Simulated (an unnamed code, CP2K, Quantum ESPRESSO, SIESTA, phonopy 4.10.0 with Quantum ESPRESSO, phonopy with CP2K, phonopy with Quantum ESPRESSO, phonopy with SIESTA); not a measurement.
**SbH3 (Pm-3m): phonons from several programs**

Aim: the phonons of SbH3 (Pm-3m) from the forces of several programs and bases.

Method: DFT LDA, plane waves, GBRV ultrasoft pseudopotentials (first level), in Quantum ESPRESSO 7.5.

The structure was built from a prototype and need not be the compound's stable phase.

### 1. The structure

It takes space group Pm-3m (No. 221, cubic). Conventional cell: a = 4.268 Å, b = 4.268 Å, c = 4.268 Å, α = 90.00°, β = 90.00°, γ = 90.00°. Sb has 6 H at 2.13 Å nearest. Nearest to H lie 2 Sb at 2.13 Å. Farther neighbours are not listed.

### 2. A first look

A cheap run with smearing and empty bands tells whether the crystal has a gap, which sets the smearing width and the k meshes later on.

This step: DFT LDA, scalar-relativistic, plane waves, PAW; PAW set soft_1 (unnamed code).

Input file input.yaml:

```yaml
crystal:
  lattice:
    - [4.268, 0.0, 0.0]
    - [0.0, 4.268, 0.0]
    - [0.0, 0.0, 4.268]
  atoms:
    - { symbol: Sb, position: [0.0, 0.0, 0.0] }
    - { symbol: H, position: [0.5, 0.0, 0.0] }
    - { symbol: H, position: [0.0, 0.5, 0.0] }
    - { symbol: H, position: [0.0, 0.0, 0.5] }
kpoints:
  mp_grid: { grid: [4, 4, 4] }
hamiltonian:
  xc: lda
  pseudopotentials: { kind: paw, paw: { folder: soft_1 }, xc_functional: pbe }
scf:
  occupations: { method: gaussian, width: 0.1 }
output:
  forces: true
  stress: true
  eigenvalues: true
```

The run is started by

```console
$ dft run input.yaml --threads 8 --pin off --max-ram 17408MiB --backend cpu --events-out ev --progress --plain --runs-dir out
```

Numbers of over 12 decimals in the logs are rounded to 6 here.

What it wrote:

```text
Engine: dft, x86_64-unknown-linux-gnu
Pseudopotentials: kind: paw
Pseudopotential: Sb, paw, valence charge 15, recommended cutoff 420 eV (normal), soft_1/Sb.paw
Pseudopotential: H, paw, valence charge 1, recommended cutoff 420 eV (normal), soft_1/H.paw
Functional definition: SPW92
  exchange = slater_x
  correlation = pw_c
Crystal: 4 atoms, lattice volume = 77.745 Å³
Basis set: ecut = 420 eV, 1503 PW (Γ)
Bands: 13, of which v1, the nominal top of the filled ones, is band 9 counted from 1 (8 counted from 0)
Symmetry: 48 space group operations
Space group: Pm-3m (ITA 221), of the structure as read, at distance tolerance 4.3e-5 Å
k-points: 10 of 64
Non-local potential: Sb, projectors of the file, l = 0: 2, l = 1: 2, l = 2: 2, l = 3: 1
Non-local potential: H, projectors of the file, l = 0: 2, l = 1: 1
PAW form: soft (Blöchl's): semilocal exchange-correlation on the pseudo side does not see the compensation charge
[...]
E_smearing   = -0.018724  (= −TS)
  E_closure    = 0.000000  (closes the sum)
  Σ components = -6380.107389   (vs F -6380.107389, Δ=0.00e0)
--- Forces (eV/Å), atoms counted from 1 ---
  atom   1  Sb     0.00000000     0.00000000    -0.00000000
  atom   2  H      0.00000000     0.00000000    -0.00000000
  atom   3  H      0.00000000    -0.00000000    -0.00000000
  atom   4  H     -0.00000000    -0.00000000     0.00000000
  max |Σ_I F_I| component: 2.32e-30 eV/Å
--- Stress (GPa, compression-positive) ---
       -6.248929      -0.000000       0.000000
       -0.000000      -6.248929       0.000000
        0.000000       0.000000      -6.248929
  P = ⅓ Tr σ = -6.2489 GPa (-62.489 kbar)
--- Band table (eV; the first three rows and the last of 10) ---
  k-point 0: bands = [... 5 lower, -9.0038, 0.0411, 0.0411, 1.4438, 1.4438, 1.4438, 3.4981, 9.1911]
  k-point 1: bands = [... 5 lower, -8.7359, -2.2621, 0.1100, 1.6165, 1.6165, 2.3692, 6.0835, 7.9392]
  k-point 2: bands = [... 5 lower, -8.3967, -3.5756, 0.1817, 1.8093, 1.8093, 2.7753, 6.5533, 9.0933]
  k-point 9: bands = [... 5 lower, -6.8985, -3.1021, -3.1021, -3.1021, 5.7012, 5.7012, 5.7012, 8.3241]
[key lines of the parts left out:]
SCF converged after 8 iterations
Free energy (F): -6380.107389 eV
Fermi energy:    1.665843 eV
```

Run time: 0.19 s. Hardware: 8 threads of AMD EPYC 9B45 (Zen 5), shared host; peak memory 0.36 GiB.

Numbers from this step:

* pressure: -6.249 GPa
* volume per atom: 19.44 Å³
* gap on the k-mesh: 0 eV

No gap opens on this mesh, so smearing is kept; the start stands at -6.2 GPa.

### 3. Relaxing the cell, Quantum ESPRESSO LDA

A level has its own equilibrium cell, which is sought here; levels that aren't relaxed below take the first one's cell. Plane waves with GBRV ultrasoft potentials: the basis doesn't move with the atoms and converges with the cutoff.

This step: DFT LDA, plane waves, GBRV ultrasoft pseudopotentials (Quantum ESPRESSO 7.5).

Input file relax.py:

```python
import os
import numpy as np
from ase.io import read, write
from ase.calculators.espresso import Espresso, EspressoProfile
from ase.constraints import FixSymmetry
from ase.optimize import BFGS
from ase.filters import FrechetCellFilter

def calculator(label):
    return Espresso(profile=EspressoProfile(command='mpirun -n 8 pw.x -nk 8', pseudo_dir=os.path.abspath('pseudo')), directory=label,
                    pseudopotentials={'Sb': 'Sb.upf', 'H': 'H.upf'}, kpts=(10, 10, 10),
                    input_data=dict(ecutwfc=54.0, ecutrho=324.0, occupations='smearing', smearing='fd', degauss=0.00735, conv_thr=1e-10,
                                    mixing_beta=0.7, electron_maxstep=200, tprnfor=True, tstress=True))

atoms = read('POSCAR')
atoms.set_constraint(FixSymmetry(atoms, symprec=1e-3))
atoms.calc = calculator('relax')
opt = BFGS(FrechetCellFilter(atoms), trajectory='relax.traj')
if not opt.run(fmax=0.002, steps=80):
    raise RuntimeError('relaxation not converged')
print('cell', atoms.cell.cellpar().round(4), 'volume per atom', round(atoms.get_volume() / len(atoms), 4))
```

Input file POSCAR:

```
Sb H 
 1.0000000000000000
     4.2679999999999998    0.0000000000000000    0.0000000000000000
     0.0000000000000000    4.2679999999999998    0.0000000000000000
     0.0000000000000000    0.0000000000000000    4.2679999999999998
 Sb  H  
   1   3
Direct
  0.0000000000000000  0.0000000000000000  0.0000000000000000
  0.5000000000000000  0.0000000000000000  0.0000000000000000
  0.0000000000000000  0.5000000000000000  0.0000000000000000
  0.0000000000000000  0.0000000000000000  0.5000000000000000
```

The run is started by

```console
$ python relax.py
```

What it wrote:

```text
[clock times left out]
Step          Energy          fmax
BFGS:    0    -2555.947969        0.825322
BFGS:    1    -2555.976692        0.800120
BFGS:    2    -2556.311929        0.295098
BFGS:    3    -2556.351735        0.075537
BFGS:    4    -2556.354289        0.004969
BFGS:    5    -2556.354298        0.000057
cell [ 3.9534  3.9534  3.9534 90.     90.     90.    ] volume per atom 15.4469
```

The steps of the relaxation:

| step | energy less that of the first step (eV) | volume (Å³) |
| --- | --- | --- |
| 1 | 0.0000 | 77.75 |
| 2 | -0.0287 | 77.06 |
| 3 | -0.3640 | 66.33 |
| 4 | -0.4038 | 60.76 |
| 5 | -0.4063 | 61.86 |
| 6 | -0.4063 | 61.79 |

| conventional cell, symmetrised | before | after | change |
| --- | --- | --- | --- |
| a (Å) | 4.268 | 3.953 | -7.4 % |
| b (Å) | 4.268 | 3.953 | -7.4 % |
| c (Å) | 4.268 | 3.953 | -7.4 % |
| volume (Å³/atom) | 19.44 | 15.45 | -20.5 % |

Final coordinates:

```cif
data_structure
_symmetry_space_group_name_H-M 'P 1'
_symmetry_Int_Tables_number 1
_cell_length_a 3.9534
_cell_length_b 3.9534
_cell_length_c 3.9534
_cell_angle_alpha 90.000
_cell_angle_beta 90.000
_cell_angle_gamma 90.000
_cell_volume 61.79
loop_
_atom_site_label
_atom_site_type_symbol
_atom_site_fract_x
_atom_site_fract_y
_atom_site_fract_z
_atom_site_occupancy
Sb1 Sb 0.00000 0.00000 0.00000 1
H2 H 0.50000 0.00000 0.00000 1
H3 H 0.00000 0.50000 0.00000 1
H4 H 0.00000 0.00000 0.50000 1
```

Numbers from this step:

```yaml
volume_per_atom: 15.45 Å³
```

The cutoff is raised for this step, since the stress converges more slowly than the forces and a low one would shrink the cell.

### 4. Displaced cells, Quantum ESPRESSO LDA (own cell)

Moving one atom of a 2×2×2 supercell by 0.01 Å and reading all forces gives a row of force constants; symmetry keeps the number of cells small.

Input file forces.py:

```python
import os
import numpy as np
from ase.io import read, write
from ase.calculators.espresso import Espresso, EspressoProfile
from glob import glob

def calculator(label):
    return Espresso(profile=EspressoProfile(command='mpirun -n 8 pw.x -nk 8', pseudo_dir=os.path.abspath('pseudo')), directory=label,
                    pseudopotentials={'Sb': 'Sb.upf', 'H': 'H.upf'}, kpts=(4, 4, 4),
                    input_data=dict(ecutwfc=40.0, ecutrho=240.0, occupations='smearing', smearing='fd', degauss=0.00735, conv_thr=1e-10,
                                    mixing_beta=0.7, electron_maxstep=200, tprnfor=True, tstress=False))

forces = []
for name in sorted(glob('POSCAR-*')):
    atoms = read(name, format='vasp')
    atoms.calc = calculator(name.replace('POSCAR', 'disp'))
    forces.append(atoms.get_forces())
    print(name, 'energy', round(atoms.get_potential_energy(), 6), 'eV  largest force', round(float(abs(forces[-1]).max()), 5), 'eV/A', flush=True)
np.save('forces.npy', np.array(forces))
```

Input file POSCAR:

```
Sb H 
 1.0000000000000000
     3.9533692999999985    0.0000000000000000    0.0000000000000000
     0.0000000000000000    3.9533692999999985    0.0000000000000000
     0.0000000000000000    0.0000000000000000    3.9533692999999985
 Sb  H  
   1   3
Direct
  0.0000000000000000  0.0000000000000000  0.0000000000000000
  0.5000000000000000  0.0000000000000000  0.0000000000000000
  0.0000000000000000  0.5000000000000000  0.0000000000000000
  0.0000000000000000  0.0000000000000000  0.5000000000000000
```

Input file displace.py:

```python
import phonopy
from phonopy.interface.calculator import read_crystal_structure, write_supercells_with_displacements

cell, info = read_crystal_structure('POSCAR', interface_mode='vasp')
ph = phonopy.Phonopy(cell, supercell_matrix=[2, 2, 2], primitive_matrix='P')
ph.generate_displacements(distance=0.01)
write_supercells_with_displacements('vasp', ph.supercell, ph.supercells_with_displacements)
ph.save('phonopy_disp.yaml')
print(len(ph.supercells_with_displacements), 'displaced supercells of', len(ph.supercell), 'atoms')
```

The run is started by

```console
$ python displace.py
$ python forces.py
```

What it wrote:

```text
POSCAR-001 energy -20450.371074 eV  largest force 0.10097 eV/A
POSCAR-002 energy -20450.371176 eV  largest force 0.05524 eV/A
```

The largest force components lie between 0.055 and 0.10 eV/Å. The forces are taken at 40 Ry, well under the cutoff of the relaxation, so they carry a larger basis error.

### 5. From forces to phonons, Quantum ESPRESSO LDA (own cell)

Forces over shifts give the constants, symmetry fills in the rest, and the drift of the forces is removed so that the acoustic modes vanish at Γ. Only wavevectors that fit the supercell are exact.

Input file phonons.py:

```python
import numpy as np
import phonopy

ph = phonopy.load('phonopy_disp.yaml', produce_fc=False, is_nac=False)
f = np.load('forces.npy')
ph.forces = f - f.mean(axis=1, keepdims=True)
ph.produce_force_constants()
ph.symmetrize_force_constants()
ph.run_mesh([2, 2, 2], is_gamma_center=True)
for q, w, x in zip(ph.mesh.qpoints, ph.mesh.weights, ph.mesh.frequencies):
    print('q', np.round(q, 4), 'weight', w, 'THz', np.round(x, 3))
ph.run_mesh([15, 15, 15], is_gamma_center=True)
ph.run_thermal_properties(temperatures=[100, 300], cutoff_frequency=0.05)
for t, F, S, C in zip(*ph.thermal_properties.thermal_properties):
    print(f'T {t:.0f} K  F {F:.3f} kJ/mol  S {S:.3f} J/K/mol  Cv {C:.3f} J/K/mol')
```

The run is started by

```console
$ python phonons.py
```

What it wrote:

```text
q [0. 0. 0.] weight 1 THz [-43.745 -43.745 -43.745  -0.      0.      0.     16.403  16.403  16.403
  17.133  17.133  17.133]
q [-0.5  0.   0. ] weight 3 THz [-48.767 -48.767  -5.327   1.2     1.2     3.11    8.062  15.869  15.869
  16.68   16.68   38.613]
q [-0.5 -0.5  0. ] weight 3 THz [-53.19    1.723   4.484   4.484   6.788   8.519   8.519  15.885  15.885
  22.861  34.492  40.844]
q [-0.5 -0.5 -0.5] weight 1 THz [ 4.969  4.969  4.969  6.823  6.823  6.823 22.963 22.963 22.963 31.49
 39.887 39.887]
T 100 K  F 25.250 kJ/mol  S 16.970 J/K/mol  Cv 23.313 J/K/mol
T 300 K  F 17.422 kJ/mol  S 59.662 J/K/mol  Cv 55.936 J/K/mol
```

Worked out from the results:

```yaml
share_of_modes_beyond_3i_cm_minus1_on_the_dense_interpolated_mesh: 0.1869
lowest_frequency_on_the_path: -1774 cm⁻¹
highest_optical_zone_centre_mode_no_lo_to_term: 571.5 cm⁻¹
lowest_optical_zone_centre_mode: -1459 cm⁻¹
lowest_mode_on_the_q_mesh_acoustic_ones_at_the_zone_centre_apart: -1774 cm⁻¹
```

No LO-TO term; unit eigenvectors of the mass-weighted matrix. Modes at Γ, with each element's share of the kinetic energy (negative means imaginary):

```
mode  frequency (cm⁻¹)  symmetry  Sb %  H %
   1           -1459.2       T1u     1   99
   2           -1459.2       T1u     1   99
   3           -1459.2       T1u     1   99
   4               0.0       T1u    98    2
   5               0.0       T1u    98    2
   6               0.0       T1u    98    2
   7             547.2       T2u     0  100
   8             547.2       T2u     0  100
   9             547.2       T2u     0  100
  10             571.5       T1u     1   99
  11             571.5       T1u     1   99
  12             571.5       T1u     1   99
```

Displacements in mode 2 (-1459.2 cm⁻¹), the largest set to 1:
```
Sb1 -0.01  0.00  0.00
H2   1.00  0.00  0.00
H3   0.04  0.00  0.00
H4   0.04  0.00  0.00
```

Displacements in mode 10 (571.5 cm⁻¹), the largest set to 1:
```
Sb1  0.00  0.00 -0.02
H2   0.00 -0.02  1.00
H3  -0.02  0.00  1.00
H4  -0.02 -0.02 -0.09
```

Frequencies (cm⁻¹) at each irreducible wavevector; negative means imaginary. Frequencies by wavevector:

```csv
q (fractions),star,mode 1,mode 2,mode 3,mode 4,mode 10,mode 11,mode 12
0 0 0,1,-1459,-1459,-1459,0,571.5,571.5,571.5
-0.5 0 0,3,-1627,-1627,-177.7,40.02,556.4,556.4,1288
-0.5 -0.5 0,3,-1774,57.49,149.6,149.6,762.5,1151,1362
-0.5 -0.5 -0.5,1,165.8,165.8,165.8,227.6,1050,1330,1330
```

Phonopy, no LO-TO term. The phonon branches at the labelled points (cm⁻¹):

```csv
point,branch 1,branch 2,branch 3,branch 4,branch 9,branch 10,branch 11,branch 12
Γ,-1459,-1459,-1459,0,547,572,572,572
halfway,-1545,-1545,-552,27,540,540,562,562
X,-1627,-1627,-178,40,529,556,556,1288
halfway,-1702,-763,49,105,530,543,657,1281
M,-1774,58,150,150,530,763,1150,1362
halfway,-1625,-743,-566,39,454,538,550,607
Γ,-1459,-1459,-1459,0,547,572,572,572
halfway,-890,-673,-673,193,360,606,606,623
R,166,166,166,228,766,1050,1330,1330
halfway,-909,-771,147,168,617,656,667,1274
X,-1627,-1627,-178,40,529,556,556,1288
jump to R,166,166,166,228,766,1050,1330,1330
halfway,-922,156,156,208,667,764,1161,1347
M,-1774,58,150,150,530,763,1150,1362
```

The phonon density of states has structure finer than the step of the table below, so its rows give means over 100 cm⁻¹, whole bins alone (the curve runs from -1781 to 1395 cm⁻¹). Peaks (cm⁻¹: height): H 256.5: 0.0143, 556.1: 0.0274, 1275.3: 0.00467; Sb 136.6: 0.0179.

Phonopy on the run's constants, 15x15x15 mesh, Gaussian sigma 22.7 cm-1. Table of phonon density of states by wavenumber; means over each step; values in 1/cm⁻¹/cell:

```
wavenumber (cm⁻¹)        H       Sb
            -1700  0.00132   1.0e-5
            -1600  0.00254   2.0e-5
            -1500  0.00261   2.8e-5
            -1400  0.00214   2.6e-5
            -1300  0.00104   1.2e-5
            -1200  0.00125   2.6e-5
            -1100  0.00162   4.2e-5
            -1000   8.4e-4   2.8e-5
             -900   3.0e-4   1.1e-5
             -800   5.5e-4   4.1e-5
             -700   6.6e-4   7.6e-5
             -600  0.00128   2.1e-4
             -500   4.7e-4   1.7e-4
             -400   3.6e-4   1.9e-4
             -300   1.1e-5   2.5e-5
             -200   1.7e-4   5.3e-4
             -100   4.5e-4  0.00245
                0   2.9e-4  0.00341
              100  0.00197   0.0137
              200  0.00845  0.00645
              300   0.0101  0.00178
              400  0.00465   3.2e-4
              500   0.0117   1.9e-4
              600   0.0167   1.1e-4
              700  0.00741   8.1e-5
              800  0.00247   4.7e-5
              900   6.6e-4   1.3e-5
             1000   9.4e-4   5.7e-6
             1100  0.00237   6.7e-6
             1200  0.00170   1.5e-6
             1300  0.00267        0
```

The thermal lines of the log leave the imaginary modes out and are not taken as results.

The lowest mode on the 2×2×2 mesh, acoustic ones at Γ apart, is imaginary, 1774i cm⁻¹.

### 6. Relaxing the cell, SIESTA LDA SZP

A level has its own equilibrium cell, which is sought here; levels that aren't relaxed below take the first one's cell. Strictly confined atomic orbitals (SZP) keep the basis small; forces then carry an error of the basis and a ripple from the real-space grid.

This step: DFT LDA, numerical atomic orbitals (SZP), PseudoDojo norm-conserving pseudopotentials converted to PSML (SIESTA 5.4.2).

Input file relax.py:

```python
import os
import numpy as np
from ase.io import read, write
from ase.units import Rydberg
from ase.calculators.siesta import Siesta
from ase.calculators.siesta.parameters import Species
from ase.constraints import FixSymmetry
from ase.optimize import BFGS
from ase.filters import FrechetCellFilter

def calculator(label):
    return Siesta(label='siesta', directory=label, command='mpirun -n 8 siesta < PREFIX.fdf > PREFIX.out', xc='PW92', basis_set='SZP',
                  energy_shift=0.01 * Rydberg, mesh_cutoff=800 * Rydberg, spin='non-polarized', pseudo_path=os.path.abspath('pseudo'), symlink_pseudos=True,
                  species=[Species(symbol=e, basis_set='SZP', pseudopotential=e + '.psml') for e in ['Sb', 'H']],
                  fdf_arguments={'kgrid.MonkhorstPack': ['10 0 0 0.0', '0 10 0 0.0', '0 0 10 0.0'], 'SCF.DM.Tolerance': 1e-6, 'MaxSCFIterations': 200, 'SCF.MustConverge': True,
                                 'ElectronicTemperature': '0.1 eV', 'SCF.Mixer.Weight': 0.2, 'SCF.Mixer.History': 8, 'Diag.ParallelOverK': True,
                                 'Grid.CellSampling': ['0.5 0.5 0.0', '0.5 0.0 0.5', '0.0 0.5 0.5']})

atoms = read('POSCAR')
atoms.set_constraint(FixSymmetry(atoms, symprec=1e-3))
atoms.calc = calculator('relax')
opt = BFGS(FrechetCellFilter(atoms), trajectory='relax.traj')
if not opt.run(fmax=0.002, steps=80):
    raise RuntimeError('relaxation not converged')
print('cell', atoms.cell.cellpar().round(4), 'volume per atom', round(atoms.get_volume() / len(atoms), 4))
```

POSCAR is that of step 4.

The run is started by

```console
$ python relax.py
```

What it wrote:

```text
[clock times left out]
Step          Energy          fmax
BFGS:    0    -2512.185643        0.172419
BFGS:    1    -2512.186887        0.164626
BFGS:    2    -2512.199618        0.001647
cell [ 4.0076  4.0076  4.0076 90.     90.     90.    ] volume per atom 16.0914
```

Relaxation path:

```csv
step,energy less that of the first step (eV),volume (Å³)
1,0.0000,61.79
2,-0.0012,61.90
3,-0.0140,64.37
```

```csv
"conventional cell, symmetrised",before,after,change
a (Å),3.953,4.008,+1.4 %
b (Å),3.953,4.008,+1.4 %
c (Å),3.953,4.008,+1.4 %
volume (Å³/atom),15.45,16.09,+4.2 %
```

The relaxed structure:

```
CELL_PARAMETERS angstrom
4.00760 0.00000 0.00000
0.00000 4.00760 0.00000
0.00000 0.00000 4.00760
ATOMIC_POSITIONS crystal
Sb 0.00000 0.00000 0.00000
H 0.50000 0.00000 0.00000
H 0.00000 0.50000 0.00000
H 0.00000 0.00000 0.50000
```

Numbers from this step:

```yaml
volume_per_atom: 16.09 Å³
```

Its volume is 4.2 % above that of the first level, more than one functional should allow: the basis or the potentials of one of the two are at fault.

### 7. Forces on displaced supercells, SIESTA LDA SZP (own cell)

Input file forces.py:

```python
import os
import numpy as np
from ase.io import read, write
from ase.units import Rydberg
from ase.calculators.siesta import Siesta
from ase.calculators.siesta.parameters import Species
from glob import glob

def calculator(label):
    return Siesta(label='siesta', directory=label, command='mpirun -n 8 siesta < PREFIX.fdf > PREFIX.out', xc='PW92', basis_set='SZP',
                  energy_shift=0.01 * Rydberg, mesh_cutoff=800 * Rydberg, spin='non-polarized', pseudo_path=os.path.abspath('pseudo'), symlink_pseudos=True,
                  species=[Species(symbol=e, basis_set='SZP', pseudopotential=e + '.psml') for e in ['Sb', 'H']],
                  fdf_arguments={'kgrid.MonkhorstPack': ['4 0 0 0.0', '0 4 0 0.0', '0 0 4 0.0'], 'SCF.DM.Tolerance': 1e-6, 'MaxSCFIterations': 200, 'SCF.MustConverge': True,
                                 'ElectronicTemperature': '0.1 eV', 'SCF.Mixer.Weight': 0.2, 'SCF.Mixer.History': 8, 'Diag.ParallelOverK': True,
                                 'Grid.CellSampling': ['0.5 0.5 0.0', '0.5 0.0 0.5', '0.0 0.5 0.5']})

forces = []
for name in sorted(glob('POSCAR-*')):
    atoms = read(name, format='vasp')
    atoms.calc = calculator(name.replace('POSCAR', 'disp'))
    forces.append(atoms.get_forces())
    print(name, 'energy', round(atoms.get_potential_energy(), 6), 'eV  largest force', round(float(abs(forces[-1]).max()), 5), 'eV/A', flush=True)
np.save('forces.npy', np.array(forces))
```

Input file POSCAR:

```
Sb H 
 1.0000000000000000
     4.0075985999999997    0.0000000000000000    0.0000000000000000
     0.0000000000000000    4.0075985999999997    0.0000000000000000
     0.0000000000000000    0.0000000000000000    4.0075985999999997
 Sb  H  
   1   3
Direct
  0.0000000000000000  0.0000000000000000  0.0000000000000000
  0.5000000000000000  0.0000000000000000  0.0000000000000000
  0.0000000000000000  0.5000000000000000  0.0000000000000000
  0.0000000000000000  0.0000000000000000  0.5000000000000000
```

displace.py is that of step 4.

The run is started by

```console
$ python displace.py
$ python forces.py
```

What it wrote:

```text
POSCAR-001 energy -20096.756541 eV  largest force 0.10937 eV/A
POSCAR-002 energy -20096.756584 eV  largest force 0.05914 eV/A
```

Numbers from this step:

- net force left over, by displaced cell: 1.40e-4, 7.00e-5 eV/Å

The largest force components lie between 0.059 and 0.11 eV/Å.

(Continued in part 2 of 2.)

[Host names and launcher messages were left out of these logs when they were recorded.]

[Logs are printed without paths, hosts, clocks, repeated set-up lines and the standing remarks that a program may print on its own settings, such as how far it seeks lower states.]

[Hosts, paths, dates, database ids (printed as entryN), source tags and the programs' standing remarks are cut or masked in the printed files.]
